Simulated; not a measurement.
# Simulated STM of Mo(110)-(2x2)-Co surface alloy, part 2 of 4

What would an STM show on Mo(110)-(2x2)-Co surface alloy at several biases?

Plane-wave DFT, PBEsol, built-in PAW (the session's first sound run).

So far, work function, upper face (eV): step 2 (relaxing the slab) 4.51.

### 3. Band densities for the images

This step: plane-wave DFT, PBEsol, built-in PAW; Tersoff-Hamann images.

In the Tersoff-Hamann model the current follows the density of the states between the Fermi level and the bias, at the tip's place. That density is a faint tail, so the mesh is dense, empty bands are added and converged tightly, and narrow windows give the spectrum.

File input.yaml:

```yaml
crystal:
  lattice:
    - [5.4559600438, 0.0, 0.0]
    - [1.8186533479, 5.1439284598, 0.0]
    - [0.0, 0.0, 23.9821590822]
  atoms:
    - { symbol: Mo, position: [0.0, 0.0, 0.35443014] }
    - { symbol: Mo, position: [0.0, 0.5, 0.35443014] }
    - { symbol: Mo, position: [0.5, 0.0, 0.35443014] }
    - { symbol: Mo, position: [0.5, 0.5, 0.35443014] }
    - { symbol: Mo, position: [0.25, 0.25, 0.447306947] }
    - { symbol: Mo, position: [0.25, 0.75, 0.447306947] }
    - { symbol: Mo, position: [0.75, 0.25, 0.447306947] }
    - { symbol: Mo, position: [0.75, 0.75, 0.447306947] }
    - { symbol: Mo, position: [-0.0042440961, -0.0042440961, 0.5402876019] }
    - { symbol: Mo, position: [0.0046511365, 0.4953488635, 0.5388573063] }
    - { symbol: Mo, position: [0.4953488635, 0.0046511365, 0.5388573063] }
    - { symbol: Mo, position: [0.5042440961, 0.5042440961, 0.5402876019] }
    - { symbol: Mo, position: [0.25, 0.25, 0.6250740409] }
    - { symbol: Mo, position: [0.25, 0.75, 0.6257991891] }
    - { symbol: Mo, position: [0.75, 0.25, 0.6257991891] }
    - { symbol: Co, position: [0.75, 0.75, 0.6180232451], spin: 2.0 }
magnetization:
  spin_polarized: true
kpoints:
  mp_grid: { grid: [12, 12, 1] }
hamiltonian:
  xc: pbesol
scf:
  occupations: { method: fermi_dirac, width: 0.05 }
  convergence: { dr2_threshold: 1.0e-09 }
  n_extra_bands: 31
efield:
  axis: 3
  dipole_correction: true
  ramp_position: 0.97
  ramp_width: 0.06
output:
  band_densities:
    - { e_range: [-0.3, 0] }
    - { e_range: [-1.0, 0] }
    - { e_range: [-2.0, 0] }
    - { e_range: [0, 0.3] }
    - { e_range: [0, 1.0] }
    - { e_range: [0, 2.0] }
    - { e_range: [-2.0, -1.8] }
    - { e_range: [-1.8, -1.6] }
    - { e_range: [-1.6, -1.4] }
    - { e_range: [-1.4, -1.2] }
    - { e_range: [-1.2, -1.0] }
    - { e_range: [-1.0, -0.8] }
    - { e_range: [-0.8, -0.6] }
    - { e_range: [-0.6, -0.4] }
    - { e_range: [-0.4, -0.2] }
    - { e_range: [-0.2, 0.0] }
    - { e_range: [0.0, 0.2] }
    - { e_range: [0.2, 0.4] }
    - { e_range: [0.4, 0.6] }
    - { e_range: [0.6, 0.8] }
    - { e_range: [0.8, 1.0] }
    - { e_range: [1.0, 1.2] }
    - { e_range: [1.2, 1.4] }
    - { e_range: [1.4, 1.6] }
    - { e_range: [1.6, 1.8] }
    - { e_range: [1.8, 2.0] }
  band_residual_tolerance: 0.0001
  dos: { projected: true, e_range: [-5, 4] }
  write_potential: true
  write_density: true
  volumetric_format: npy
```

Started as:

```console
$ dft run input.yaml --threads 4 --pin off --max-ram 12288MiB --backend cpu --events-out ev --progress --plain --runs-dir out
```

Numbers of over 12 decimals in the logs are rounded to 6 here.

Output:

```text
[...]
Crystal: 16 atoms, lattice volume = 673.061 Å³
Basis set: ecut = 420 eV, 13133 PW (Γ)
Bands: 145, of which v1, the nominal top of the filled ones, is band 114 counted from 1 (113 counted from 0)
Symmetry: 4 space group operations
k-points: 43 of 144
[...]
Starting moments: Σ|m| = 2 μB on 1 of 16 sites
[...]
SCF iter   1: F=—  HF=-78556.281430 eV  |F-HF|=—  |Δ(HF+E_count)|=         —  Δρ=3.64e-2 (↑3.42e-2 ↓3.64e-2)  dr2=8.62e1  dr2_m=8.30e-1  M=1.262 μB ∫|m|=1.578 μB  β_m=0.81  ethr=3.10e-3  p=-0.000 e·Å  D=-5.48e-7 V/Å  ΔV_dip=0.00 eV  dr2_dipole=1.31e0  V_vac-E_F(+/−)=6.28/6.28 eV  ⟨swp⟩=9.2  Hψ=61251  notcnv=0  defer=136
[...]
SCF iter  17: F=-78543.530296 eV  HF=-78543.530296 eV  |F-HF|=4.95e-10  |Δ(HF+E_count)|=  2.04e-10  Δρ=7.74e-8 (↑7.74e-8 ↓6.68e-8)  dr2=2.80e-10  dr2_m=7.12e-12  M=1.235 μB ∫|m|=1.726 μB  ethr=1.00e-12  p=0.048 e·Å  D=1.29e-2 V/Å  ΔV_dip=-0.31 eV  dr2_dipole=8.35e-12  V_vac-E_F(+/−)=4.51/4.82 eV  ⟨swp⟩=14.1  Hψ=53352  notcnv=0
SCF 1 converged in 17 iterations: F = -78543.530296 eV  dr2 = 2.80e-10
[...]
NSCF: frozen V_eff on 43 k-points
efield: sawtooth ramp at fractional position 0.9700 (kept from the solve that this one continues, or follows in the run), width 0.0600; the density the first Hamiltonian is built on has a dipole p = 0.048 e·Å; the dipole correction subtracts the counter field D = 1.29e-2 V/Å, which shifts the + side's vacuum level by -0.31 eV against the − side's; the planar-averaged density in the ramp window peaks in size at 4.1e-6 e/Å³
SCF converged after 17 iterations
Magnetization: 1.2348 μB (114.1174 up, 112.8826 down)
Absolute magnetization: 1.7380 μB (∫|ρ↑−ρ↓|, with the PAW one-centre terms)
[...]
Per-site moments (μB) at R_I (Å): [(0.021292, 1.125292), (-0.026615, 1.125292), (-0.026615, 1.125292), (0.021292, 1.125292), (0.013508, 1.107601), (0.00759149, 1.125292), (0.00759149, 1.125292), (-0.010795, 1.121692), (-0.000996454, 1.066745), (0.026369, 1.025322), (0.026369, 1.025322), (-0.000996454, 1.066745), (-0.022736, 1.064890), (0.059769, 1.066745), (0.059769, 1.066745), (1.088906, 1.025322)]
Free energy (F): -78543.530296 eV
[...]
Internal energy: -78543.391592 eV  (E = F + TS)
E sigma→0 (E₀):  -78543.460944 eV
Entropy (-TS):   -0.138704 eV (-8.669 meV/atom)
Fermi energy:    4.727304 eV
Dipole field:    D = 0.012893 V/Å  (p = 0.047957 e·Å, saw-weighted, corrected)
Work function:   Φ+ = 4.5100 eV   Φ− = 4.8192 eV
[...]
--- Band table (eV; the first three rows and the last of 86) ---
  k-point 0 ↑: bands = [... 110 lower, 5.2079, 5.4154, 5.5502, 5.5927, 5.6190, 5.6793, 5.7682, 5.9210, ... 27 higher]
  k-point 1 ↑: bands = [... 110 lower, 5.2005, 5.3545, 5.4096, 5.4406, 5.6224, 5.6761, 5.6996, 5.8195, ... 27 higher]
  k-point 2 ↑: bands = [... 110 lower, 4.9832, 5.1604, 5.1948, 5.2743, 5.3824, 5.4258, 5.5242, 5.6345, ... 27 higher]
  k-point 42 ↓: bands = [... 110 lower, 3.9889, 3.9908, 4.0278, 4.0628, 4.2229, 4.3376, 4.5308, 4.6194, ... 27 higher]
--- Band densities, each state counted as filled ---
  window                                       electrons  max residual (eV)  cut levels
  e_range: [-0.3, 0]                 2.513889 + 2.555556             3.4e-6           0
  e_range: [-1, 0]                   7.083333 + 7.458333             3.4e-6           0
  e_range: [-2, 0]                 18.298611 + 18.375000             3.4e-6           0
  e_range: [0, 0.3]                  2.361111 + 2.652778             1.2e-5           0
  e_range: [0, 1]                    9.062500 + 9.923611             5.0e-5           0
  e_range: [0, 2]                  21.291667 + 22.076389             6.8e-6           0
  e_range: [-2, -1.8]                2.423611 + 2.118056             2.4e-6           0
  e_range: [-1.8, -1.6]              2.333333 + 2.208333             2.3e-6           0
  e_range: [-1.6, -1.4]              2.097222 + 2.576389             2.3e-6           0
  e_range: [-1.4, -1.2]              2.250000 + 2.166667             2.2e-6           0
  e_range: [-1.2, -1]                2.111111 + 1.847222             2.2e-6           0
  e_range: [-1, -0.8]                1.208333 + 1.784722             2.2e-6           0
  e_range: [-0.8, -0.6]              1.375000 + 1.159722             1.7e-6           0
  e_range: [-0.6, -0.4]              1.319444 + 1.284722             1.7e-6           0
  e_range: [-0.4, -0.2]              1.694444 + 1.368056             2.3e-6           0
  e_range: [-0.2, 0]                 1.486111 + 1.861111             3.4e-6           0
  e_range: [0, 0.2]                  1.409722 + 1.736111             9.5e-6           0
  e_range: [0.2, 0.4]                1.729167 + 1.861111             1.4e-5           0
  e_range: [0.4, 0.6]                2.208333 + 2.131944             4.5e-5           0
  e_range: [0.6, 0.8]                1.645833 + 2.034722             5.0e-5           0
  e_range: [0.8, 1]                  2.069444 + 2.159722             3.6e-5           0
  e_range: [1, 1.2]                  2.131944 + 2.131944             4.7e-5           0
  e_range: [1.2, 1.4]                2.215278 + 2.194444             4.8e-5           0
  e_range: [1.4, 1.6]                2.520833 + 2.666667             4.8e-5           0
  e_range: [1.6, 1.8]                2.750000 + 2.715278             3.6e-5           0
  e_range: [1.8, 2]                  2.611111 + 2.444444             5.5e-6           0
```

Run time: 20 min. Hardware: 4 threads of Arm Neoverse V1, shared host; peak memory 8.1 GiB.

This step gave:

```yaml
energy_at_zero_smearing: -78543.4609 eV
total_moment: 1.235 μB
work_function_upper_face: 4.510 eV
work_function_lower_face: 4.819 eV
dipole_along_the_normal: 0.04796 e·Å
decay_constant_at_minus_0p3_v: 1.123 Å⁻¹
decay_constant_at_minus_1_v: 1.167 Å⁻¹
decay_constant_at_minus_2_v: 1.202 Å⁻¹
decay_constant_at_plus_0p3_v: 1.094 Å⁻¹
decay_constant_at_plus_1_v: 1.046 Å⁻¹
decay_constant_at_plus_2_v: 1.010 Å⁻¹
step_between_the_vacuum_levels: -0.3092 eV
```

Tip height over the top atom over a1 and a2. Constant current at the density 3.116e-04 e/Å^3, sample bias +0.3 V.

Ten even steps from '_' (2.73 Å) to '@' (3.18 Å):
```
==++**##%%%%####**++==--::..........::--
--==++**######**++==--::....________..::
::--++**********++==--....____________..
::--==++******++==--::..______________..
::--==++******++==--::..______________..
::--==++******++==--::..______________..
--==++**********++--::..____________....
--==++**######**++==--::..________....::
==++**####%%%%##**++==--::..........::--
++****##%%%%%%%%##**++==--::::::::----==
****##%%%%@@@@@@%%##**++==--------====++
**##%%%%@@@@@@@@@@%%##**++++======++++**
##%%%%@@@@@@@@@@@@@@%%##****++++++****##
%%%%@@@@@@@@@@@@@@@@%%%%##**********####
%%@@@@@@@@@@@@@@@@@@%%%%##**********##%%
%%@@@@@@@@@@@@@@@@%%%%####**********##%%
%%@@@@@@@@@@@@@@%%%%####****++++++****##
##%%@@@@@@@@@@%%%%##****++++======++++**
**##%%@@@@@@%%%%##****++====--------==++
++**##%%%%%%%%##****++==----::::::::--==
```
Columns: a1 from 0 to 0.95; rows upwards: a2 from 0 to 0.95.

Tip height over the top atom over a1 and a2. Constant current at the density 3.906e-06 e/Å^3, sample bias +0.3 V.

Ten even steps from '0' (4.83 Å) to '9' (5.11 Å):
```
56777777654432222334
45667776554321111223
44566666543211000123
34556665543210000012
34556665543210000012
34556665543210000012
34566666544321000112
45567776654322111123
45677777765433222234
56778888776544333344
67788888877654444455
77889999887765555556
78899999988766555667
88999999988776666677
88999999988776666677
88999999988776666677
88999999887766555667
78899998877655555567
77888888776554444456
67788887765443333445
```
Columns: a1 from 0 to 0.95; rows upwards: a2 from 0 to 0.95.

Tip height over the top atom over a1 and a2. Constant current at the density 2.603e-03 e/Å^3, sample bias +2 V, tip polarisation 0.4 along the up spin.

Ten even steps from '0' (2.48 Å) to '9' (3.16 Å):
```
78899988754333345567
78899998764321223456
67899998764311012345
67899999865320000235
57899999875421000124
56899999876532000023
46789999876543210113
46789999887654322123
45788999887765543333
56778898888776655444
66778888888887776665
77788899888888888777
77888999988999999888
88889999989999999998
88899999888999999999
98999998888899999999
88999988877888999999
88899888777777888888
88888887766566677788
88889887765444556677
```
Columns: a1 from 0 to 0.95; rows upwards: a2 from 0 to 0.95.

Tip height over the top atom over a1 and a2. Constant current at the density 8.290e-06 e/Å^3, sample bias -2 V, tip polarisation 0.4 along the up spin.

Values in Å, 12 rows by 16 columns, each cell a mean:
```
4.978 4.984 4.991 4.998 5.003 5.007 5.008 5.007 5.004 4.999 4.992 4.985 4.977 4.972 4.971 4.972
4.971 4.972 4.974 4.977 4.981 4.984 4.987 4.989 4.990 4.990 4.987 4.984 4.979 4.976 4.972 4.971
4.972 4.970 4.968 4.968 4.968 4.970 4.972 4.974 4.977 4.980 4.981 4.981 4.981 4.980 4.978 4.975
4.984 4.982 4.980 4.976 4.973 4.971 4.970 4.969 4.970 4.972 4.975 4.978 4.981 4.983 4.985 4.986
4.999 5.000 5.000 4.997 4.993 4.988 4.983 4.978 4.973 4.971 4.971 4.974 4.980 4.986 4.991 4.996
5.014 5.019 5.021 5.021 5.018 5.012 5.004 4.994 4.983 4.975 4.971 4.971 4.977 4.985 4.995 5.004
5.025 5.034 5.041 5.044 5.043 5.037 5.027 5.015 4.998 4.984 4.974 4.969 4.973 4.982 4.995 5.010
5.029 5.042 5.051 5.056 5.057 5.052 5.043 5.030 5.011 4.993 4.978 4.969 4.969 4.979 4.993 5.010
5.029 5.044 5.055 5.061 5.063 5.059 5.052 5.040 5.020 5.001 4.983 4.971 4.967 4.975 4.989 5.007
5.021 5.037 5.049 5.057 5.060 5.058 5.052 5.042 5.024 5.007 4.989 4.975 4.968 4.971 4.983 5.000
5.008 5.023 5.036 5.044 5.049 5.049 5.044 5.036 5.022 5.008 4.992 4.979 4.970 4.970 4.977 4.990
4.994 5.006 5.016 5.025 5.031 5.032 5.030 5.026 5.017 5.006 4.994 4.982 4.972 4.970 4.973 4.980
```
Columns: a1 from 0 to 0.95; rows upwards: a2 from 0 to 0.95.

Density over a1 and a2. Constant height 5 Å over the top atom, sample bias -0.3 V, tip polarisation 0.4 along the up spin.

Ten even steps from '_' (2.88 × 1e-6 e/Å³) to '@' (4.18 × 1e-6 e/Å³):
```
::----====++++====----::::..________....
..::::----====------::::....__________..
....::::::----::::::......______________
__....::::::::::::....__________________
......::::::::::......__________________
....::::::::::::....____________________
..::::::----::::::....______________....
::------====----::::....__________....::
----====++++====----::....________..::::
====++********++====--::....__......::--
==++**########****++==--::........::----
++**##%%%%%%%%####**==--::::....::::--==
**##%%%%@@@@@@%%##**++==--::::::::::--==
**##%%@@@@@@@@@@%%##**==--::::::::--==++
**##%%@@@@@@@@@@%%##**++==--::::::--==++
**##%%@@@@@@@@@@%%##**++==--::::::::--==
++**##%%@@@@@@%%%%##**==--::::::::::--==
==**####%%%%%%%%##**++==--::::....::::--
==++****########**++==----::........::--
--====++********++====--::......__....::
```
Columns: a1 from 0 to 0.95; rows upwards: a2 from 0 to 0.95.

Table of local density of states 4 A over the top atom by energy, zero at the Fermi level; values in e/(Å³ eV):

| energy (eV) | mean over the cell | over Co (atom 16) | over Mo (atom 13) |
| --- | --- | --- | --- |
| -1.90 | 1.5e-5 | 1.4e-5 | 1.5e-5 |
| -1.70 | 2.2e-5 | 1.8e-5 | 2.1e-5 |
| -1.50 | 3.3e-5 | 2.4e-5 | 3.8e-5 |
| -1.30 | 4.3e-5 | 4.1e-5 | 4.2e-5 |
| -1.10 | 6.6e-5 | 5.9e-5 | 7.7e-5 |
| -0.90 | 3.8e-5 | 4.1e-5 | 4.6e-5 |
| -0.70 | 2.5e-5 | 2.6e-5 | 3.3e-5 |
| -0.50 | 4.1e-5 | 4.4e-5 | 5.0e-5 |
| -0.30 | 9.1e-5 | 9.3e-5 | 1.1e-4 |
| -0.10 | 1.1e-4 | 8.4e-5 | 1.5e-4 |
| 0.10 | 1.3e-4 | 8.1e-5 | 1.8e-4 |
| 0.30 | 1.0e-4 | 5.9e-5 | 1.2e-4 |
| 0.50 | 1.8e-4 | 1.1e-4 | 1.9e-4 |
| 0.70 | 1.6e-4 | 9.4e-5 | 1.8e-4 |
| 0.90 | 2.4e-4 | 1.1e-4 | 3.0e-4 |
| 1.10 | 2.5e-4 | 1.4e-4 | 2.8e-4 |
| 1.30 | 1.9e-4 | 9.6e-5 | 2.7e-4 |
| 1.50 | 1.6e-4 | 1.1e-4 | 1.6e-4 |
| 1.70 | 1.7e-4 | 7.9e-5 | 2.0e-4 |
| 1.90 | 1.6e-4 | 8.0e-5 | 1.5e-4 |

Spin polarisation of the vacuum states at 4 A against energy, zero at the Fermi level:

| energy (eV) | mean over the cell | over Co (atom 16) | over Mo (atom 13) |
| --- | --- | --- | --- |
| -1.90 | 0.433 | 0.556 | 0.322 |
| -1.70 | 0.294 | 0.386 | 0.217 |
| -1.50 | -0.331 | -0.306 | -0.347 |
| -1.30 | -0.112 | -0.0161 | -0.139 |
| -1.10 | 0.0386 | 0.0770 | 0.134 |
| -0.90 | -0.322 | -0.244 | -0.249 |
| -0.70 | 0.108 | 0.350 | 0.211 |
| -0.50 | -0.122 | 0.0750 | -0.223 |
| -0.30 | 0.0472 | 0.0665 | -0.0103 |
| -0.10 | -0.171 | -0.352 | -0.0685 |
| 0.10 | -0.0385 | -0.225 | -0.00432 |
| 0.30 | 0.125 | -0.0551 | 0.129 |
| 0.50 | 0.0721 | 0.0790 | 0.00637 |
| 0.70 | -0.0102 | -0.0835 | 0.0706 |
| 0.90 | -0.0278 | 0.00702 | -0.0253 |
| 1.10 | 0.0183 | 0.0628 | -0.00856 |
| 1.30 | -0.0230 | 0.0240 | -0.0142 |
| 1.50 | 0.0583 | 0.0459 | 0.0283 |
| 1.70 | -0.00257 | -0.0605 | 0.0211 |
| 1.90 | 0.0256 | 0.0720 | 0.0289 |

States from -2 to 0 eV. The planar mean of the window's density by height over the top atom:

| height over the top atom (Å) | planar mean of the window's density (e/Å³) |
| --- | --- |
| 1.50 | 0.0301 |
| 1.75 | 0.0180 |
| 2.00 | 0.0105 |
| 2.25 | 0.00601 |
| 2.50 | 0.00339 |
| 2.75 | 0.00189 |
| 3.00 | 0.00105 |
| 3.25 | 5.8e-4 |
| 3.50 | 3.2e-4 |
| 3.75 | 1.8e-4 |
| 4.00 | 9.6e-5 |
| 4.25 | 5.3e-5 |
| 4.50 | 2.9e-5 |
| 4.75 | 1.6e-5 |
| 5.00 | 8.5e-6 |
| 5.25 | 4.6e-6 |
| 5.50 | 2.5e-6 |
| 5.75 | 1.4e-6 |
| 6.00 | 7.4e-7 |
| 6.25 | 4.0e-7 |
| 6.50 | 2.2e-7 |
| 6.75 | 1.2e-7 |
| 7.00 | 6.5e-8 |

Projected DOS per atom over height of the atomic layer and energy from the Fermi level. Layers: Mo4 Mo4 Mo4 CoMo3 from below.

Ten even steps from '_' (0.39 states/eV) to '@' (2.00 states/eV), each cell a mean:
```
##%%%%**
@@####**
**####**
****++==
++----++
**--::**
==....##
++..__++
==____==
==____##
%%::::@@
##==--@@
##==--%%
**++==##
**==--**
++##**==
--##%%++
==++**==
****++==
..++++::
__++##..
__++##..
```
Columns: height of the atomic layer (Å) from 8.5 to 15.0; rows upwards: energy from the Fermi level (eV) from -4.97 to 2.17.

Site moment by atom:

| atom | site moment (μB) |
| --- | --- |
| Mo1 | 0.02 |
| Mo2 | -0.03 |
| Mo3 | -0.03 |
| Mo4 | 0.02 |
| Mo5 | 0.01 |
| Mo6 | 0.01 |
| Mo7 | 0.01 |
| Mo8 | -0.01 |
| Mo9 | 0.00 |
| Mo10 | 0.03 |
| Mo11 | 0.03 |
| Mo12 | 0.00 |
| Mo13 | -0.02 |
| Mo14 | 0.06 |
| Mo15 | 0.06 |
| Co16 | 1.09 |

Spin density in the ca plane at fractional y = 0.750, with atoms of Mo and Co within 0.2 Å of it.

Ten even steps from '0' (0.0 e/Å³) to '9' (2.9 e/Å³), each cell a mean:
```
00000000000000000000000000000000000000000000
00000000000000000000000000000000000000000000
00000000000000000000000033100000000000000000
00000000000000000000000189200000000000000000
00000000000000000000000033100000000000000000
00000000000000000000000000000000000000000000
00000000000000000000000000000000000000000000
00000000000000000000000000000000000000000000
00000000000000000000000000000000000000000000
00000000000000000000000000000000000000000000
00000000000000000000000000000000000000000000
00000000000000000000000000000000000000000000
00000000000000000000000000000000000000000000
00000000000000000000000000000000000000000000
00000000000000000000000000000000000000000000
```
Columns run along c (16.0 Å, from fractional 0.25 to 0.91 of the cell), rows up along a (5.5 Å). Atoms in or near the plane, at fractional coordinates: Mo at (0.45, 0.25), Mo at (0.45, 0.75), Mo at (0.63, 0.25), Co at (0.62, 0.75).

Band density in the ca plane at fractional y = 0.750, with atoms of Mo and Co within 0.2 Å of it.

Ten steps, logarithmic in the rise over the least value, from '0' (0.0 Å⁻³) to '9' (1.3 Å⁻³), each cell a mean:
```
00011121100011100001100011111000000000000000
00011111110112210000000233221000000000000000
00001111101122221000001477531100000000000000
00001111001122221000001699632100000000000000
00001111101122221000001477531100000000000000
00011111110112210000000233221000000000000000
00011121100011100001100011111000000000000000
00011221100011100011110011111000000000000000
00011111110112110001001122221000000000000000
00001111111122221000001244331000000000000000
00001111111233332100001344432100000000000000
00001111111233332100001344432100000000000000
00001111111122221000001234331000000000000000
00011121110111110001001122221000000000000000
00011221100011100011110011111000000000000000
```
Columns run along c (16.0 Å, from fractional 0.25 to 0.91 of the cell), rows up along a (5.5 Å). Atoms in or near the plane, at fractional coordinates: Mo at (0.45, 0.25), Mo at (0.45, 0.75), Mo at (0.63, 0.25), Co at (0.62, 0.75).

(Continued in part 3 of 4.)

[Logs are printed without paths, hosts, clocks, repeated set-up lines and the standing remarks that a program may print on its own settings, such as how far it seeks lower states.]

[Hosts, paths, dates, database ids (printed as entryN), source tags and the programs' standing remarks are cut or masked in the printed files.]
